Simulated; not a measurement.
# Zn2C (model cell, started as antifluorite): phonon inputs changed

Aim: a phonon run on Zn2C (model cell, started as antifluorite) at the usual settings, then tests of other inputs against it.

Main program and level: unnamed code; DFT PBEsol, scalar-relativistic, plane waves, PAW.

The structure was built from a prototype and need not be the compound's stable phase.

### 1. Starting point

It takes space group Fm-3m (No. 225, cubic). Conventional cell: a = 5.130 Å, b = 5.130 Å, c = 5.130 Å, α = 90.00°, β = 90.00°, γ = 90.00°. Nearest to C lie 8 Zn at 2.22 Å. Zn has 4 C at 2.22 Å nearest. Farther neighbours are not listed.

### 2. Zone-centre response

The cell comes from relaxations at this level that are not shown. The zone centre comes first: it holds the modes that light can see, as far as symmetry allows. No field response is asked, since the mesh shows no gap.

Input file input.yaml:

```yaml
crystal:
  lattice:
    - [0.0, 2.5650471037, 2.5650471037]
    - [2.5650471037, 0.0, 2.5650471037]
    - [2.5650471037, 2.5650471037, 0.0]
  atoms:
    - { symbol: C, position: [0.0, 0.0, 0.0] }
    - { symbol: Zn, position: [0.25, 0.25, 0.25] }
    - { symbol: Zn, position: [0.75, 0.75, 0.75] }
kpoints:
  mp_grid: { grid: [12, 12, 12] }
hamiltonian:
  xc: pbesol
scf:
  occupations: { method: methfessel_paxton, width: 0.15 }
output:
  eigenvalues: true
phonons:
  method: dfpt
```

Command:

```bash
$ dft run input.yaml --threads 4 --pin off --max-ram 7168MiB --backend cpu --events-out ev --progress --plain --runs-dir out
```

Numbers of over 12 decimals in the logs are rounded to 6 here.

The log of the run:

```text
zone centre: on kpoints.mp_grid the ground state, and the responses unless they are solved on pairs of k-points, stand on 163 of the mesh's 1728 k-points, reduced under 8 symmetry operations, with k and −k counted as one. Each operation leaves every solved displacement unchanged or reverses it
Engine: dft, x86_64-unknown-linux-gnu
Pseudopotentials: kind: paw
Pseudopotential: C, paw, valence charge 4, recommended cutoff 420 eV (normal), C.paw
Pseudopotential: Zn, paw, valence charge 12, recommended cutoff 420 eV (normal), Zn.paw
Functional definition: PBEsol
  exchange = pbesol_x
  correlation = pbesol_c
Crystal: 3 atoms, lattice volume = 33.753 Å³
Basis set: ecut = 420 eV, 645 PW (Γ), exchange–correlation on 50×50×50 points (8 copies of the dense FFT grid, shifted against one another)
Bands: 18, of which v1, the nominal top of the filled ones, is band 14 counted from 1 (13 counted from 0)
Symmetry: 48 space group operations
k-points: 163 of 1728 (irreducible under 8 space group operations, time reversal used)
Non-local potential: C, projectors of the file, l = 0: 2, l = 1: 2, l = 2: 1
Non-local potential: Zn, projectors of the file, l = 0: 2, l = 1: 2, l = 2: 3, l = 3: 1
PAW form: soft (Blöchl's): semilocal exchange-correlation on the pseudo side does not see the compensation charge
PAW frozen core: C, regenerated for the run's functional, and the local potential with it (the file was generated under x = pbe(κ = 0.804, μ = 0.219515), c = pbe(β = 0.066725))
PAW frozen core: Zn, regenerated for the run's functional, and the local potential with it (the file was generated under x = pbe(κ = 0.804, μ = 0.219515), c = pbe(β = 0.066725))
PAW one-centre angular grid: C, 110 points (default); XC on 64 Gauss nodes
PAW one-centre angular grid: Zn, 590 points (default); XC on 64 Gauss nodes
Initial density: superposition of atomic densities (neutral atoms: chi_scale 0, normalization atom), corrected by the library's trained network
Initial wavefunctions: pseudopotential atomic-orbital guess
Functional: x = pbesol(κ = 0.804, μ = 0.123457), c = pbesol(β = 0.046)
SCF iter   1: F=—  HF=-6806.486460 eV  |F-HF|=—  |Δ(HF+E_count)|=         —  Δρ=8.66e-3  dr2=2.69e-2  ethr=1.77e-3  ⟨swp⟩=5.0  Hψ=13266  notcnv=0
preconditioner: auto → none  [insulator: Δε(μ)=0.643 eV  Ē_g=11.851 eV  σ=0.150 eV  W_gap=0.54  n_scr=14 (ndim 8)  ℏωp=33.8 eV  f_vac=0.003  D(μ)=0.06/eV (n_scr^D=0)  ε∞_Penn≈9.1]
SCF iter   2: F=—  HF=-6806.479736 eV  |F-HF|=—  |Δ(HF+E_count)|=   6.72e-3  S|Δr|=    0.00e0  Δρ=2.51e-3  dr2=2.89e-3  ethr=9.59e-5  ⟨swp⟩=2.1  Hψ=6456  notcnv=0
SCF iter   3: F=—  HF=-6806.479028 eV  |F-HF|=—  |Δ(HF+E_count)|=   7.08e-4  S|Δr|=    0.00e0  Δρ=1.06e-3  dr2=2.34e-4  ethr=1.03e-5  ⟨swp⟩=2.0  Hψ=4941  notcnv=0
SCF iter   4: F=—  HF=-6806.478920 eV  |F-HF|=—  |Δ(HF+E_count)|=   1.08e-4  S|Δr|=    0.00e0  Δρ=1.93e-4  dr2=3.99e-6  ethr=8.35e-7  ⟨swp⟩=2.0  Hψ=4934  notcnv=0
SCF iter   5: F=—  HF=-6806.478924 eV  |F-HF|=—  |Δ(HF+E_count)|=   3.91e-6  S|Δr|=    0.00e0  Δρ=2.58e-5  dr2=2.30e-7  ethr=1.42e-8  ⟨swp⟩=2.0  Hψ=5217  notcnv=0
SCF iter   6: F=—  HF=-6806.478924 eV  |F-HF|=—  |Δ(HF+E_count)|=   4.96e-8  S|Δr|=    0.00e0  Δρ=3.27e-6  dr2=2.69e-9  ethr=8.22e-10  ⟨swp⟩=2.3  Hψ=5175  notcnv=0
SCF iter   7: F=—  HF=-6806.478924 eV  |F-HF|=—  |Δ(HF+E_count)|=  9.09e-11  S|Δr|=    0.00e0  Δρ=3.52e-7  dr2=1.47e-11  ethr=9.61e-12  ⟨swp⟩=2.0  Hψ=5190  notcnv=0
SCF iter   8: F=-6806.478924 eV  HF=-6806.478924 eV  |F-HF|=9.09e-13  |Δ(HF+E_count)|=  1.00e-11  S|Δr|=    0.00e0  Δρ=3.98e-8  dr2=4.44e-13  ethr=1.00e-12  ⟨swp⟩=5.3  Hψ=12993  notcnv=0
SCF 1 converged in 8 iterations: F = -6806.478924 eV  dr2 = 4.44e-13
  greatest PAW one-centre occupation: 0.982 electrons in one spin orbital (limit 2), on the Zn atom at site 2 (counted from 0), in its partial waves of l = 2
DFPT response loops at Γ: preconditioner auto → Kerker (q_TF=auto, 2.645 Å⁻¹) (partly filled bands, converged f_vac=0.001); β = 1.00, the filter's whole step (`scf.mixing.beta` (0.50) is not read by the response loops under this deck's `scf.mixing.preconditioner`; to damp them name `kerker` or `kerker_dos`, under which they read `scf.mixing.beta`, and type it under 1.00, their step now; both keys bind the ground state too); Broyden in place of MSR1
SCF converged after 8 iterations
Stability not checked: this state was not tested for a lower state beside it, because cold or Methfessel-Paxton smearing, or corrected tetrahedra, fill the levels in a way that the test cannot read (fill_not_monotonic; see scf.lower_state_search)
Free energy (F): -6806.478924 eV
Harris-Foulkes:  -6806.478924 eV  (|F-HF|=9.09e-13)
Internal energy: -6806.479067 eV  (E = F + TS)
E sigma→0 (E₀):  -6806.478960 eV
Entropy (-TS):   0.000143 eV (0.048 meV/atom)
Fermi energy:    12.440433 eV
Step filling:    the computed levels leave a gap of 0.0000 eV = 0.0 smearing widths at the electron count; against every level under it full and every level over it empty, smearing changes F+E_penalty+E_count by +0.072 meV and its σ→0 estimate by +0.037 meV
--- Per-component energies (eV) ---
  E_band       = 144.134185
  E_kinetic    = 349.733385
  E_local      = -3110.907308  (includes V_loc(G=0)·N_el)
  E_nonlocal   = 1254.906738
  E_hartree    = 1304.950577
  E_xc         = -320.309084
  E_vxc        = -166.068825  (∫ρ·V_xc dr)
  E_paw        = -3673.790935  (= ΣΔE_a)
  E_vpaw       = -793.430354  (= ΣTr[D̂ρ^β])
  E_aug_tail   = -0.000593  (compensation charges beyond the density's cutoff)
  E_ewald      = -2612.677657
  E_core_change = 1.615810  (= ΣΔE_core)
  E_smearing   = 0.000143  (= −TS)
  E_closure    = 0.000000  (closes the sum)
  Σ components = -6806.478924   (vs F -6806.478924, Δ=0.00e0)
--- Band table (eV; the first three rows and the last of 163) ---
  k-point 0: bands = [... 10 lower, 5.5978, 12.3710, 12.4291, 12.4291, 12.4291, 16.5488, 16.5488, 16.5488]
  k-point 1: bands = [... 10 lower, 5.5590, 11.3433, 12.3030, 12.3030, 13.1114, 16.4574, 16.7611, 16.7611]
  k-point 2: bands = [... 10 lower, 5.4478, 10.0027, 12.0155, 12.0155, 13.4523, 16.5296, 17.2360, 17.2360]
  k-point 162: bands = [... 10 lower, 5.6647, 7.3367, 7.4351, 7.4351, 16.3353, 17.7091, 17.7139, 17.7139]
--- Phonons (Γ-DFPT): 2 representative perturbations + reference, on 163 of 1728 k-points (Σ response iterations 7) ---
  k mesh reduced under 8 symmetry operations, with k and −k counted as one. Each operation leaves every solved displacement unchanged or reverses it
  ASR residual: 3.767e-5 → 0.000e0 eV/Å²; symmetrization residual: 6.291e-7 eV/Å²
  ASR residual per site (eV/Å²): 3.77e-5 4.32e-6 4.32e-6
  Γ frequencies (cm⁻¹): 0.00 0.00 0.00 208.38 208.38 208.38 263.54 263.54 263.54
  non-analytic LO–TO correction: not included (Born effective charges unavailable; polar crystals: no LO–TO splitting at Γ)
```

Wall time 5.7 s (4 threads of AMD EPYC 9R45, shared host); peak memory 0.72 GiB; 17 s of CPU time.

Numbers from this step:

| Quantity | Value |
| --- | --- |
| volume per atom | 11.25 Å³ |
| gap on the k-mesh | 0 eV |
| sum-rule residual before enforcement | 3.77e-5 eV/Å² |
| point group | m-3m |
| highest optical mode at the zone centre (no LO-TO term) | 263.5 cm⁻¹ |
| lowest optical zone-centre mode | 208.4 cm⁻¹ |

Patterns of degenerate modes are one choice out of their space. Modes at Γ, with each element's share of the kinetic energy:

```csv
mode,frequency (cm⁻¹),symmetry,C %,Zn %
1,0.0,acoustic,8,92
2,0.0,acoustic,8,92
3,0.0,acoustic,8,92
4,208.4,T2g,0,100
5,208.4,T2g,0,100
6,208.4,T2g,0,100
7,263.5,T1u,92,8
8,263.5,T1u,92,8
9,263.5,T1u,92,8
```

Displacements in mode 5 (208.4 cm⁻¹), the largest set to 1:
```
C1   0.00  0.00  0.00
Zn2 -0.78 -1.00  0.68
Zn3  0.78  1.00 -0.68
```

Displacements in mode 9 (263.5 cm⁻¹), the largest set to 1:
```
C1   0.00  0.00  1.00
Zn2  0.00  0.00 -0.09
Zn3  0.00  0.00 -0.09
```

Before it was imposed, the acoustic sum rule was missed by 3.8e-5 eV/Å². Small misses are needed for a sound result but don't prove that mesh and cutoff are converged. The lowest optical mode is real, 208 cm⁻¹.

### 3. Phonons on a q mesh

Stability and thermal properties need the whole zone. Linear response on a 4×4×4 q mesh gives force constants as far as a supercell of that size would.

Changes to input.yaml since step 2:

```diff
@@ -19 +19,8 @@
   method: dfpt
+  qmesh: [4, 4, 4]
+  temperatures: { t_max: 1000, t_step: 50 }
+  qpath:
+    path:
+      - [[0.0, 0.0, 0.0], [0.5, 0.0, 0.5], [0.625, 0.25, 0.625]]
+      - [[0.375, 0.375, 0.75], [0.0, 0.0, 0.0], [0.5, 0.5, 0.5], [0.5, 0.25, 0.75], [0.5, 0.0, 0.5]]
+    npoints: 10
```

The log of the run:

```text
Warning: phonons: the dynamical matrix that this run interpolates holds no multipole term above the dipole-dipole one, and a site of this crystal is no centre of inversion, so its interpolated transverse optical and acoustic branches and sound speeds can stay off near Gamma, and the density of states and the thermodynamics with them. What a run solves at a wave vector of phonons.qpoints, Gamma apart, where the deck admits one, is free of this, and under fd what a larger phonons.supercell samples
[...]
Crystal: 3 atoms, lattice volume = 33.753 Å³
Basis set: ecut = 420 eV, 645 PW (Γ), exchange–correlation on 50×50×50 points (8 copies of the dense FFT grid, shifted against one another)
Bands: 18, of which v1, the nominal top of the filled ones, is band 14 counted from 1 (13 counted from 0)
Symmetry: 48 space group operations
k-points: 72 of 1728
[...]
SCF iter   1: F=—  HF=-6806.486476 eV  |F-HF|=—  |Δ(HF+E_count)|=         —  Δρ=8.66e-3  dr2=2.69e-2  ethr=1.77e-3  ⟨swp⟩=5.1  Hψ=5898  notcnv=0
[...]
SCF iter   8: F=-6806.478924 eV  HF=-6806.478924 eV  |F-HF|=0.00e0  |Δ(HF+E_count)|=  1.09e-11  S|Δr|=    0.00e0  Δρ=3.87e-8  dr2=4.20e-13  ethr=1.00e-12  ⟨swp⟩=5.3  Hψ=5748  notcnv=0
SCF 1 converged in 8 iterations: F = -6806.478924 eV  dr2 = 4.20e-13
[...]
iter 1 solved again at ethr=8.99e-8 eV; its pass at ethr=3.10e-3 eV (dr2=2.52e-5 eV) is discarded
SCF iter   1: F=—  HF=-6806.478923 eV  |F-HF|=—  |Δ(HF+E_count)|=         —  Δρ=5.56e-7  dr2=1.42e-10  ethr=8.99e-8  ⟨swp⟩=3.0  Hψ=9631  notcnv=0
eigensolver tolerance schedule: the retry pair's looser diagonalisation over-reported the residual by 177289.63 of it (diagonalisation noise at an unbounded share of the residual, at the tolerance the schedule requests for it); recorded, not acted on — ethr = c·dr2/N_el stays at c = 1.0e-1
[...]
SCF iter   2: F=—  HF=-6806.478924 eV  |F-HF|=—  |Δ(HF+E_count)|=   5.63e-7  S|Δr|=    0.00e0  Δρ=3.92e-7  dr2=7.16e-11  ethr=1.00e-12  ⟨swp⟩=3.3  Hψ=3301  notcnv=0
[...]
SCF iter   4: F=-6806.478924 eV  HF=-6806.478924 eV  |F-HF|=1.00e-11  |Δ(HF+E_count)|=  4.55e-12  S|Δr|=    0.00e0  Δρ=1.39e-7  dr2=9.10e-12  ethr=1.00e-12  ⟨swp⟩=2.3  Hψ=2647  notcnv=0
SCF 2 converged in 4 iterations: F = -6806.478924 eV  dr2 = 9.10e-12
k-points: 163 of 1728 (irreducible under 8 space group operations, time reversal used)
[...]
SCF iter   4: F=-6806.478996 eV  HF=-6806.478996 eV  |F-HF|=2.18e-11  |Δ(HF+E_count)|=  1.60e-10  Δρ=3.00e-7  dr2=3.51e-11  ethr=1.00e-12  ⟨swp⟩=3.5  Hψ=11466  notcnv=0
WARN: a fill by count may have filled part of one level: at k-index 0 the highest filled band, 12.429000 eV, and the lowest empty band, 12.429000 eV, stand 3.553e-15 eV apart, within the solve's uncertainty, 1.000e-5 eV. If they are one level, whatever splits it, however little, can move the result. A smearing (`scf.occupations.method` with a `width`) well over the split that the run's distortions make, where the dec [...]
SCF 3 converged in 4 iterations: F = -6806.478996 eV  dr2 = 3.51e-11
NSCF: frozen V_eff on 28 k-points
phonons: the run's symmetry doesn't show that the Born effective charges vanish, and it interpolates frequencies without the dipole-dipole term. In a polar insulator or semiconductor they then lack LO-TO splitting, and the branches near Gamma, sound speeds, density of states, thermodynamics and thermal conductivity can be off. Where the input admits it, phonons.dielectric: true or phonons.non_analytic_term supplies t [...]
[...]
DFPT response loops at q = (0, 0, 0) (fractional): preconditioner auto → Kerker (q_TF=auto, 2.645 Å⁻¹) (partly filled bands, converged f_vac=0.001); β = 1.00, the filter's whole step (`scf.mixing.beta` (0.50) is not read by the response loops under this deck's `scf.mixing.preconditioner`; to damp them name `kerker` or `kerker_dos`, under which they read `scf.mixing.beta`, and type it under 1.00, their step now; both keys bind the ground state too); Broyden in place of MSR1
[...]
SCF converged after 8 iterations
[...]
Free energy (F): -6806.478924 eV
[...]
Internal energy: -6806.479067 eV  (E = F + TS)
E sigma→0 (E₀):  -6806.478960 eV
Entropy (-TS):   0.000143 eV (0.048 meV/atom)
Fermi energy:    12.440433 eV
[...]
--- Band table (eV; the first three rows and the last of 72) ---
  k-point 0: bands = [... 10 lower, 5.5978, 12.3710, 12.4291, 12.4291, 12.4291, 16.5488, 16.5488, 16.5488]
  k-point 1: bands = [... 10 lower, 5.5590, 11.3433, 12.3030, 12.3030, 13.1114, 16.4574, 16.7611, 16.7611]
  k-point 2: bands = [... 10 lower, 5.4478, 10.0027, 12.0155, 12.0155, 13.4523, 16.5296, 17.2360, 17.2360]
  k-point 71: bands = [... 10 lower, 5.6647, 7.3367, 7.4351, 7.4351, 16.3353, 17.7091, 17.7139, 17.7139]
--- Phonons (Γ-DFPT): 2 representative perturbations + reference (Σ response iterations 7) ---
  ASR residual: 3.740e-5 → 0.000e0 eV/Å²; symmetrization residual: 5.653e-7 eV/Å²
  ASR residual per site (eV/Å²): 3.74e-5 4.25e-6 4.25e-6
  Γ frequencies (cm⁻¹): 0.00 0.00 0.00 208.38 208.38 208.38 263.54 263.54 263.54
--- Phonons (arbitrary-q DFPT): 8 irreducible q on the 4×4×4 mesh ---
  q = [0.0000, 0.0000, 0.0000] (star 1, of the zone-centre solve; hermiticity 1.91e-7, symmetrization 9.95e-13): -0.00 -0.00 0.00 208.38 208.38 208.38 263.54 263.54 263.54
  q = [0.0000, 0.0000, 0.2500] (star 8, 2 solved perturbations on 936 of 1728 k-point pairs; hermiticity 2.41e-7, symmetrization 7.68e-13): 88.36 88.36 145.12 192.27 192.27 205.06 314.04 314.04 495.03
[...]
q = [0.0000, 0.2500, 0.2500] (star 6, 4 solved perturbations in 1608 linear systems a pass and spin channel, the states on 510 of 1728 k-point pairs; hermiticity 2.00e-7, symmetrization 9.85e-14): 54.64 54.64 152.51 197.67 207.00 207.00 357.76 357.76 499.71
[...]
sum rule: each row above includes the acoustic sum rule's correction from the zone centre's row sums; it moved no ω² by more than (0.92 cm⁻¹)²
  mesh force constants: q→R imaginary residual 7.77e-18; ASR residual 3.740e-5 → 0.000e0 eV/Å²; symmetrization residual 6.217e-15 eV/Å²
  interpolated dispersion: 62 rows × 9 modes
  density of states and harmonic sums: on the 24×24×24 q-mesh, interpolated from the force constants of a 4×4×4 supercell (no non-analytic term)
  largest difference from the sums on the solved wave vectors: F 9.91e-3 eV, S 1.39e-5 and C_V 4.02e-6 eV/K
  zero-point energy: 0.135884 eV/cell   skipped modes (ω ≤ 0): 3   left out of the sums: 2.41e-5 of the cell's modes: C_V's classical limit lies that fraction below 3 k_B per atom; for a crystal, a wire or a layer, F and S can be off by more, and a phonons.interpolated_qmesh denser along its periods is the remedy for the sampling
```

Run time: 2.3 min. Hardware: 4 threads; peak memory 3 GiB.

This step gave:

```yaml
sum_rule_residual_before_enforcement: 3.74e-5 eV/Å²
lowest_frequency_on_the_path: 0 cm⁻¹
highest_frequency_on_the_path_or_at_a_solved_wavevector: 522.6 cm⁻¹
mean_frequency: 243.6 cm⁻¹
debye_temperature_second_moment: 522 K
logarithmic_mean_frequency: 201.4 cm⁻¹
lowest_mode_on_the_q_mesh_acoustic_modes_at_gamma_apart: 38.03 cm⁻¹
zero_point_energy_per_atom: 45.29 meV
heat_capacity_at_300_k: 21.75 J/(mol atoms K)
vibrational_entropy_at_300_k: 27.54 J/(mol atoms K)
```

Frequencies (cm⁻¹) solved at each irreducible wavevector; negative means imaginary. Frequencies by wavevector, by row:

```csv
q in reciprocal lattice units,star,mode 1,mode 2,mode 3,mode 4,mode 5,mode 6,mode 7,mode 8,mode 9
0 0 0,1,0,0,0,208.4,208.4,208.4,263.5,263.5,263.5
0 0 0.25,8,88.4,88.4,145.1,192.3,192.3,205.1,314,314,495
0 0 -0.5,4,132.3,132.3,165,165,174.1,228.7,334.5,334.5,504.5
0 0.25 0.25,6,54.6,54.6,152.5,197.7,207,207,357.8,357.8,499.7
0 0.25 -0.5,24,93.5,94.7,108.8,192.4,208.9,243.4,374.3,441.3,497.8
0 0.25 -0.25,12,58.6,149.3,155.1,161.3,195.4,226.9,354.5,440.1,494.9
0 -0.5 -0.5,3,38,65.5,65.5,201.7,201.7,282.9,391.3,391.3,507.9
0.25 -0.5 -0.25,6,50.5,59.3,159.2,159.2,232.8,251.6,431.9,474.8,474.8
```

Symmetry leaves 8 wavevectors to solve. The lowest mode among them, the acoustic zeros apart, lies at q = (0, -0.5, -0.5) and is real, 38.0 cm⁻¹.

(Part 1 of 2 ends here.)

[Logs are printed without paths, hosts, clocks, repeated set-up lines and the standing remarks that a program may print on its own settings, such as how far it seeks lower states.]

[Hosts, paths, dates, database ids (printed as entryN), source tags and the programs' standing remarks are cut or masked in the printed files.]
